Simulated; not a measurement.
# Is the response still linear at 0.25 V/Å? 2H-CrTe2 under F-SiSi-F chair, AA

The dipole of a slab grows in proportion to a weak field along its normal. Does the weak-field slope carry to a strong field?

How it was computed: unnamed code, plane waves with PAW datasets (the program's set soft_2), PBE-D3(BJ); atoms held at their relaxed places, 18 Å of vacuum, dipole correction, cell area 11.64 Å², 18×18 k-points, smearing 0.05 eV. Without field the slab has a gap of 0.20 eV.

```tsv
run	field (V/Å)	dipole (e·Å)
run 1	−0.03	−0.09570
run 2	0.00	−0.07454
run 3	0.03	−0.05339
run 4	0.25	?
```

Q: Estimate the withheld value from the rows shown.

A least-squares line through the 3 rows shown has slope 0.705167 and intercept −0.074543; no row lies more than 0.00001 e·Å off it. A perfect conductor with that slope would be 180.95 × 0.70517 / 11.64 = 10.96 Å thick. At 0.25 it gives 0.705167 × 0.25 + (−0.074543) = 0.10175 e·Å, beyond the rows fitted. Rounding and scatter of the rows alone allow about ±0.00004 e·Å there.

The run itself gives 0.10164 e·Å: a miss of −0.00011 e·Å. That is under 1 % of the induced dipole, so the response is still linear.

**Limits.** Ions are held, so this is the electronic response. Of the series that stay linear within 1 %, this collection keeps about one in seven, and it keeps all that bend. With a small gap or none the response hangs on mesh and smearing, which were not varied here. Spin-orbit coupling is left out, which changes the bands of elements this heavy.

Measured cost of this study's runs, whether or not they are used above (CrSi2Te2F2, 7 atoms, cutoff 420 eV), all on 4 threads of Intel Xeon Platinum 8375C at 2.90GHz (Ice Lake), shared host:

| run | level | k-mesh | runs | wall time |
| --- | --- | --- | --- | --- |
| cell relaxation | PBE-D3(BJ) | 12×12×1 | 1 | 1.9 min |
| SCF, bands and DOS | PBE-D3(BJ) | 18×18×1 | 2 | 41 to 45 s each |
| SCF and bands | PBE-D3(BJ) | 18×18×1 | 4 | 19 to 24 s each |
| relaxation of atoms | PBE-D3(BJ) | 12×12×1 | 2 | 31 s each |
| SCF and bands | PBE, spin-orbit | 12×12×1 | 2 | 73 to 90 s each |

[Logs are printed without paths, hosts, clocks, repeated set-up lines and the standing remarks that a program may print on its own settings, such as how far it seeks lower states.]
